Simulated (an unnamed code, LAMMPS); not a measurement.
# Glassy 71SiO2-12Al2O3-8ZnO-8Li2O (mol %) (152 atoms): cheaper and dearer calculations compared, part 2 of 3

Aim: see how far forces, energy, pressure and gap of glassy 71SiO2-12Al2O3-8ZnO-8Li2O (mol %) (152 atoms) move when the settings change, and what each change costs. A setting counts as converged where the r.m.s. difference of forces stays under 1 % of the r.m.s. force.

unnamed code; Kohn-Sham DFT, PBE, PAW (set soft_2), plane waves.

The cell: 34 Si, 12 Al, 4 Zn, 8 Li and 94 O. The quench rate of 50 K/ps is many orders above laboratory rates. The starting topology of bonds comes from the classical model. Only the Γ point is sampled in the main run, in a cell whose shortest periodic width is 12 Å.

So far. Step 4 (Cutoff 500 eV): Forces differ from the reference by 0.80 meV/Å r.m.s., 0.058 % of their size, well within a tolerance of 1 %; the energy by -3.2 meV/atom.

## (5) Cutoff 250 eV

The basis is cut, and this run measures the price in accuracy. It goes from 420 to 250 eV.

Input file input.yaml:

```yaml
crystal:
  lattice:
    - [12.43255, 0.0, 0.0]
    - [0.0, 12.43255, 0.0]
    - [0.0, 0.0, 12.43255]
  atoms:
    [... the 152 atom lines of step 3 ...]
kpoints:
  mp_grid: { grid: [1, 1, 1] }
hamiltonian:
  xc: pbe
scf:
  occupations: { method: fixed }
output:
  forces: true
  stress: true
  populations: true
  dos:
    method: { smearing: { sigma: 0.1 } }
    de: 0.1
    projected: { site_lists: { Al: [Al], Li: [Li], O: [O], Si: [Si], Zn: [Zn] } }
  eigenvalues: true
basis:
  ecutwfc: "250 eV"
```

Run with:

```bash
$ dft run input.yaml --threads 4 --pin off --max-ram 8192MiB --backend cpu --events-out ev --progress --plain --runs-dir out
```

Numbers of over 12 decimals in the logs are rounded to 6 here.

Output:

```text
Warning: basis.ecutwfc = 250 eV is below the records' recommended 420 eV, and the density's cutoff is lower with it unless basis.ecutrho_ratio is high enough to keep the records' density cutoff: compare with a run at a higher cutoff
[...]
Crystal: 152 atoms, lattice volume = 1921.678 Å³
Basis set: ecut = 250 eV, 17077 PW (Γ), exchange–correlation on 144×144×144 points (8 copies of the dense FFT grid, shifted against one another)
Bands: 556, of which v1, the nominal top of the filled ones, is band 404 counted from 1 (403 counted from 0)
Symmetry: 1 space group operations
[...]
k-points: 1
[...]
SCF iter   1: F=—  HF=-96289.906814 eV  |F-HF|=—  |Δ(HF+E_count)|=         —  Δρ=5.39e-2  dr2=1.77e1  ethr=1.77e-3  ⟨swp⟩=5.0  Hψ=2007  notcnv=0  defer=150
[...]
SCF iter  11: F=-96285.290199 eV  HF=-96285.290199 eV  |F-HF|=3.58e-9  |Δ(HF+E_count)|=   1.54e-8  Δρ=1.04e-6  dr2=2.49e-8  ethr=1.24e-11  ⟨swp⟩=18.0  Hψ=3304  notcnv=0
SCF 1 converged in 11 iterations: F = -96285.290199 eV  dr2 = 2.49e-8
[...]
SCF converged after 11 iterations
Free energy (F): -96285.290199 eV
[...]
Internal energy: -96285.290199 eV  (E = F + TS)
E sigma→0 (E₀):  -96285.290199 eV
Fermi energy:    3.592042 eV
[...]
--- Forces (eV/Å), atoms counted from 1 ---
  atom   1  Si     3.01943722     0.41356760    -0.84711656
  atom   2  Si    -3.55637889     1.10683189    -0.27583436
  atom   3  Si     1.47633606     1.59024796    -0.48403408
  atom   4  Si    -3.93446108     2.24768010     1.36759913
  atom   5  Si    -0.40078792     0.07147529     1.16521139
  atom   6  Si    -1.32289125     1.69009908     2.82947289
  atom   7  Si    -2.30570741     1.13388123     0.55385020
  atom   8  Si     2.61531208    -0.07689623     0.79278203
  atom   9  Si    -1.17098078     0.46278671    -0.14296110
  atom  10  Si     2.08540182    -2.04741141    -1.02223233
  atom  11  Si    -1.35210481     3.71023113     1.36408370
  atom  12  Si     2.89018740    -1.85341697    -1.06246072
  atom  13  Si     1.15474943    -0.08576602     1.70087881
  atom  14  Si     2.93237884     2.23004589    -0.84025649
[...]
atom 151  O      2.23532437     0.54583134     1.09493549
  atom 152  O     -0.27359644    -0.39060236    -0.77640718
  max |Σ_I F_I| component: 5.53e-4 eV/Å
--- Stress (GPa, compression-positive) ---
        8.420787       0.133146       0.206909
        0.133149       8.455372      -0.037391
        0.206916      -0.037395       8.997677
  P = ⅓ Tr σ = 8.6246 GPa (86.246 kbar)
--- Band table (eV) ---
[...]
--- Löwdin populations: 152 sites ---
  site symbol       q [e]
     0     Si      2.1937
     1     Si      2.1946
     2     Si      2.1570
[...]
151      O      6.8830
  spilling = 0.010332 (of n_electrons = 808.000000)
```

Wall time 73 s (4 threads of Arm Neoverse N1, shared host); peak memory 1.6 GiB; 3.7 min of CPU time.

The program notes that the cutoff lies under the one recommended for these potentials.

Forces differ from the reference by 160 meV/Å r.m.s., 12 % of their size, far over a tolerance of 1 %; the energy by +1251 meV/atom, the pressure by +2.6 GPa and the gap by -0.12 eV. The setting is coarser than the default on purpose.

## (6) K-mesh 2×2×2

Large cells are often run on few k-points; this run checks whether the reference had enough.

input.yaml, the sections that differ from step 5:

```yaml
kpoints:
  mp_grid: { grid: [2, 2, 2] }
output:
  forces: true
  stress: true
  populations: true
  dos:
    method: { smearing: { sigma: 0.15 } }
    de: 0.1
    projected: { site_lists: { Al: [Al], Li: [Li], O: [O], Si: [Si], Zn: [Zn] } }
  eigenvalues: true
# crystal, hamiltonian, scf: as in step 5
# basis: removed
```

Output:

```text
[...]
Crystal: 152 atoms, lattice volume = 1921.678 Å³
Basis set: ecut = 420 eV, 37529 PW (Γ), exchange–correlation on 180×180×180 points (8 copies of the dense FFT grid, shifted against one another)
Bands: 556, of which v1, the nominal top of the filled ones, is band 404 counted from 1 (403 counted from 0)
Symmetry: 1 space group operations
[...]
k-points: 8
[...]
SCF iter   1: F=—  HF=-96475.432599 eV  |F-HF|=—  |Δ(HF+E_count)|=         —  Δρ=2.21e-3  dr2=1.62e-1  ethr=1.77e-3  ⟨swp⟩=5.0  Hψ=35537  notcnv=0  defer=1200
[...]
SCF iter   9: F=—  HF=-96475.415796 eV  |F-HF|=—  |Δ(HF+E_count)|=   4.05e-7  Δρ=2.85e-6  dr2=1.77e-7  ethr=1.72e-10  ⟨swp⟩=2.0  Hψ=9134  notcnv=0  defer=1186
SCF iter  10: F=-96475.415796 eV  HF=-96475.415796 eV  |F-HF|=2.73e-8  |Δ(HF+E_count)|=   3.60e-8  Δρ=1.58e-6  dr2=4.03e-8  ethr=1.24e-11  ⟨swp⟩=62.8  Hψ=43147  notcnv=0
SCF 1 converged in 10 iterations: F = -96475.415796 eV  dr2 = 4.03e-8
[...]
SCF converged after 10 iterations
Free energy (F): -96475.415796 eV
[...]
Internal energy: -96475.415796 eV  (E = F + TS)
E sigma→0 (E₀):  -96475.415796 eV
Fermi energy:    3.579314 eV
[...]
Σ components = -96475.415796   (vs F -96475.415796, Δ=0.00e0)
--- Forces (eV/Å), atoms counted from 1 ---
  atom   1  Si     3.18198313     0.33199408    -0.89444598
  atom   2  Si    -3.67967383     1.19244001    -0.23652007
  atom   3  Si     1.48069439     1.64554088    -0.43059011
  atom   4  Si    -4.16168068     2.39464289     1.46718619
[...]
atom 152  O     -0.08669413    -0.24465613    -0.70256896
  max |Σ_I F_I| component: 2.60e-5 eV/Å
--- Stress (GPa, compression-positive) ---
        5.885024       0.072471      -0.037895
        0.072473       5.744753       0.091117
       -0.037888       0.091115       6.548120
  P = ⅓ Tr σ = 6.0593 GPa (60.593 kbar)
--- Band table (eV; the first three rows and the last of 8) ---
[...]
--- Löwdin populations: 152 sites ---
  site symbol       q [e]
     0     Si      2.2308
     1     Si      2.2304
     2     Si      2.1932
[...]
151      O      6.8502
  spilling = 0.011845 (of n_electrons = 808.000000)
```

Elapsed: 24 min, on 4 threads; peak memory 6.8 GiB; 85 min of CPU time.

The program notes that it cut back its work space to fit the memory limit.

Forces differ from the reference by 1.2 meV/Å r.m.s., 0.088 % of their size, well within a tolerance of 1 %; the energy by -0.31 meV/atom. It took 24 min and 10 cycles; the reference's time can't be set against it, since the two runs asked for unlike analyses.

## (7) Functional PBEsol

PBEsol restores the gradient expansion of exchange for slowly varying densities and usually gives shorter bonds in solids than PBE.

This step: Kohn-Sham DFT, PBEsol, PAW (set soft_2), plane waves (unnamed code).

input.yaml, the sections that differ from step 6:

```yaml
kpoints:
  mp_grid: { grid: [1, 1, 1] }
hamiltonian:
  xc: pbesol
output:
  forces: true
  stress: true
  populations: intrinsic
  dos:
    method: { smearing: { sigma: 0.1 } }
    de: 0.1
    projected: { site_lists: { Al: [Al], Li: [Li], O: [O], Si: [Si], Zn: [Zn] } }
  eigenvalues: true
# crystal, scf: as in step 6
```

Output:

```text
[...]
Crystal: 152 atoms, lattice volume = 1921.678 Å³
Basis set: ecut = 420 eV, 37529 PW (Γ), exchange–correlation on 180×180×180 points (8 copies of the dense FFT grid, shifted against one another)
Bands: 556, of which v1, the nominal top of the filled ones, is band 404 counted from 1 (403 counted from 0)
Symmetry: 1 space group operations
[...]
k-points: 1
[...]
SCF iter   1: F=—  HF=-95050.029423 eV  |F-HF|=—  |Δ(HF+E_count)|=         —  Δρ=1.20e-2  dr2=2.20e0  ethr=1.77e-3  ⟨swp⟩=4.0  Hψ=2167  notcnv=0  defer=150
[...]
SCF iter   9: F=—  HF=-95049.401506 eV  |F-HF|=—  |Δ(HF+E_count)|=   2.41e-6  Δρ=5.54e-6  dr2=6.30e-7  ethr=3.36e-10  ⟨swp⟩=2.0  Hψ=806  notcnv=0  defer=146
SCF iter  10: F=-95049.401506 eV  HF=-95049.401506 eV  |F-HF|=8.40e-8  |Δ(HF+E_count)|=   5.91e-7  Δρ=1.50e-6  dr2=6.48e-8  ethr=1.24e-11  ⟨swp⟩=18.0  Hψ=3754  notcnv=0
SCF 1 converged in 10 iterations: F = -95049.401506 eV  dr2 = 6.48e-8
[...]
SCF converged after 10 iterations
Free energy (F): -95049.401506 eV
[...]
Internal energy: -95049.401506 eV  (E = F + TS)
E sigma→0 (E₀):  -95049.401506 eV
Fermi energy:    3.465634 eV
[...]
Σ components = -95049.401506   (vs F -95049.401506, Δ=0.00e0)
--- Forces (eV/Å), atoms counted from 1 ---
  atom   1  Si     3.20035724     0.30244273    -0.93688960
  atom   2  Si    -3.64883501     1.22986971    -0.23866877
  atom   3  Si     1.47941732     1.62451122    -0.42994361
  atom   4  Si    -4.18630581     2.38993004     1.46545738
[...]
atom 152  O     -0.02090351    -0.22205032    -0.65492940
  max |Σ_I F_I| component: 1.06e-4 eV/Å
--- Stress (GPa, compression-positive) ---
        2.856299       0.029921      -0.022438
        0.029923       2.759586       0.081138
       -0.022434       0.081136       3.578983
  P = ⅓ Tr σ = 3.0650 GPa (30.650 kbar)
--- Band table (eV) ---
[...]
--- intrinsic populations: 152 sites ---
  site symbol       q [e]
     0     Si      2.2737
     1     Si      2.2734
     2     Si      2.2376
[...]
151      O      6.9225
  spilling = 0.000000 (of n_electrons = 808.000000)
```

The job ended after 99 s (4 threads; peak memory 3.1 GiB).

Forces differ from the reference by 59 meV/Å r.m.s., 4.3 % of their size; the pressure by -3.0 GPa and the gap by -0.062 eV.

## (8) A changed input

The input is spoilt on purpose; the run shows how that looks.

This step: Kohn-Sham DFT, PBE, PAW (set soft_2), plane waves (unnamed code).

input.yaml, the sections that differ from step 7:

```yaml
hamiltonian:
  xc: pbe
scf:
  occupations: { method: fermi_dirac, width: 0.3 }
  n_extra_bands: 0
  max_iter: 75
output:
  forces: true
# crystal, kpoints: as in step 7
```

Output:

```text
Error: inconsistent input (scf.n_extra_bands, scf.occupations.method): n_bands = 404 leaves no empty band above the 404 bands per channel that the deck's 808 electrons occupy, and the occupations search for the Fermi level (a smearing at a finite width, or tetrahedra): [...]
```

Run time: 0.08 s. Hardware: 4 threads; peak memory 0.083 GiB.

The run ended with an error.

The program's message: “Error: inconsistent input (scf.n_extra_bands, scf.occupations.method): n_bands = 404 leaves no empty band above the 404 bands per channel that the deck's 808 electrons occupy, and the occupations sear …”

The fault in the input: too few bands (scf.n_extra_bands = 0 and scf.occupations = {"method": "fermi_dirac", "width": 0.3}). The fix is to take out scf.n_extra_bands.

## (9) Other settings

Changed here: basis.xc_grid = 1, scf.mixing.algorithm = "anderson", scf.mixing.beta = 0.5, scf.mixing.ndim = 16, scf.occupations.method = "cold" and scf.occupations.width = 0.15.

input.yaml, the sections that differ from step 8:

```yaml
scf:
  occupations: { method: cold, width: 0.15 }
  mixing: { algorithm: anderson, beta: 0.5, ndim: 16 }
output:
  forces: true
  stress: true
  populations: intrinsic
  dos:
    method: { smearing: { sigma: 0.08 } }
    de: 0.1
    projected: { site_lists: { Al: [Al], Li: [Li], O: [O], Si: [Si], Zn: [Zn] } }
  eigenvalues: true
basis:
  xc_grid: 1
# crystal, kpoints, hamiltonian: as in step 8
```

Output:

```text
[...]
Crystal: 152 atoms, lattice volume = 1921.678 Å³
Basis set: ecut = 420 eV, 37529 PW (Γ)
Bands: 556, of which v1, the nominal top of the filled ones, is band 404 counted from 1 (403 counted from 0)
Symmetry: 1 space group operations
[...]
k-points: 1
[...]
SCF iter   1: F=—  HF=-96475.371298 eV  |F-HF|=—  |Δ(HF+E_count)|=         —  Δρ=2.21e-3  dr2=1.61e-1  ethr=1.77e-3  ⟨swp⟩=6.0  Hψ=2586  notcnv=0  defer=62
[...]
SCF iter   9: F=—  HF=-96475.372551 eV  |F-HF|=—  |Δ(HF+E_count)|=   5.88e-7  S|Δr|=    0.00e0  Δρ=3.41e-6  dr2=1.94e-7  ethr=1.69e-10  ⟨swp⟩=2.0  Hψ=710  notcnv=0  defer=76  κ⁻¹=2.9e-7(r=8)
SCF iter  10: F=-96475.372551 eV  HF=-96475.372551 eV  |F-HF|=6.98e-10  |Δ(HF+E_count)|=   7.06e-8  S|Δr|=    0.00e0  Δρ=9.78e-7  dr2=2.10e-8  ethr=1.24e-11  ⟨swp⟩=18.0  Hψ=2885  notcnv=0
SCF 1 converged in 10 iterations: F = -96475.372551 eV  dr2 = 2.10e-8
[...]
SCF converged after 10 iterations
Stability not checked: this state was not tested for a lower state beside it, because cold or Methfessel-Paxton smearing, or corrected tetrahedra, fill the levels in a way that the test cannot read (fill_not_monotonic; see scf.lower_state_search)
Free energy (F): -96475.372551 eV
[...]
Internal energy: -96475.372551 eV  (E = F + TS)
E sigma→0 (E₀):  -96475.372551 eV
Fermi energy:    5.356719 eV
Step filling:    the computed levels leave a gap of 3.3447 eV = 22.3 smearing widths at the electron count; against every level under it full and every level over it empty, smearing changes F+E_penalty+E_count by +1.12e-56 meV and its σ→0 estimate by -5.87e-53 meV
[...]
Σ components = -96475.372551   (vs F -96475.372551, Δ=0.00e0)
--- Forces (eV/Å), atoms counted from 1 ---
  atom   1  Si     3.18227632     0.33328248    -0.89555862
  atom   2  Si    -3.67927581     1.19407069    -0.23509306
  atom   3  Si     1.48088961     1.64517611    -0.43038683
  atom   4  Si    -4.16360058     2.39430163     1.47004287
[...]
atom 152  O     -0.08554042    -0.24454888    -0.70449133
  max |Σ_I F_I| component: 1.24e-2 eV/Å
--- Stress (GPa, compression-positive) ---
        5.881653       0.071764      -0.037092
        0.071766       5.743710       0.091224
       -0.037086       0.091222       6.541492
  P = ⅓ Tr σ = 6.0556 GPa (60.556 kbar)
--- Band table (eV) ---
[...]
--- intrinsic populations: 152 sites ---
  site symbol       q [e]
     0     Si      2.2478
     1     Si      2.2474
     2     Si      2.2118
[...]
151      O      6.9369
  spilling = 0.000000 (of n_electrons = 808.000000)
```

It took 94 s on 4 threads; peak memory 2.9 GiB.

Forces differ from the reference by 0.6 meV/Å r.m.s., 0.044 % of their size, well within a tolerance of 1 %.

## (10) The ladder side by side

Differences are against the plane-wave reference (Kohn-Sham DFT, PBE, PAW (set soft_2), plane waves), whose r.m.s. force component is 1.38 eV/Å. Energies are set beside the reference only for runs with its functional, potentials and electron count. The program adds a Pulay correction for the finite basis to its stress, so pressure follows the cutoff otherwise than in a code without one. Times are for 4 threads of Arm Neoverse N1, shared host. The reference's time includes ELF and grids, which some other runs skip.

| run | Δ force, r.m.s. (meV/Å) | share of r.m.s. force (%) | Δ energy (meV/atom) | Δ pressure (GPa) | Δ gap (eV) | cycles | time | host memory (GiB) |
| --- | --- | --- | --- | --- | --- | --- | --- | --- |
| reference | - | - | - | - | - | 10 | 2.1 min | 3.1 |
| cutoff 500 eV | 0.795 | 0.0578 | -3.24 | 0.0138 | 0.0012 | 10 | 2.5 min | 3.7 |
| cutoff 250 eV | 160 | 11.7 | 1251 | 2.57 | -0.115 | 11 | 73 s | 1.6 |
| k-mesh 2×2×2 | 1.21 | 0.0879 | -0.305 | 0.0045 | -4.0e-4 | 10 | 24 min | 6.8 |
| functional PBEsol | 59.2 | 4.30 | - | -2.99 | -0.0621 | 10 | 99 s | 3.1 |
| basis.xc_grid = 1, scf.mixing.algorithm = "anderson", scf.mixing.beta = 0.5, scf.mixing.ndim = 16, scf.occupations.method = "cold" and scf.occupations.width = 0.15 | 0.6 | 0.0436 | -0.021 | 9.0e-4 | -1.0e-4 | 10 | 94 s | 2.9 |

[end of part 2 of 3]

[Logs are printed without paths, hosts, clocks, repeated set-up lines and the standing remarks that a program may print on its own settings, such as how far it seeks lower states.]

[Hosts, paths, dates, database ids (printed as entryN), source tags and the programs' standing remarks are cut or masked in the printed files.]
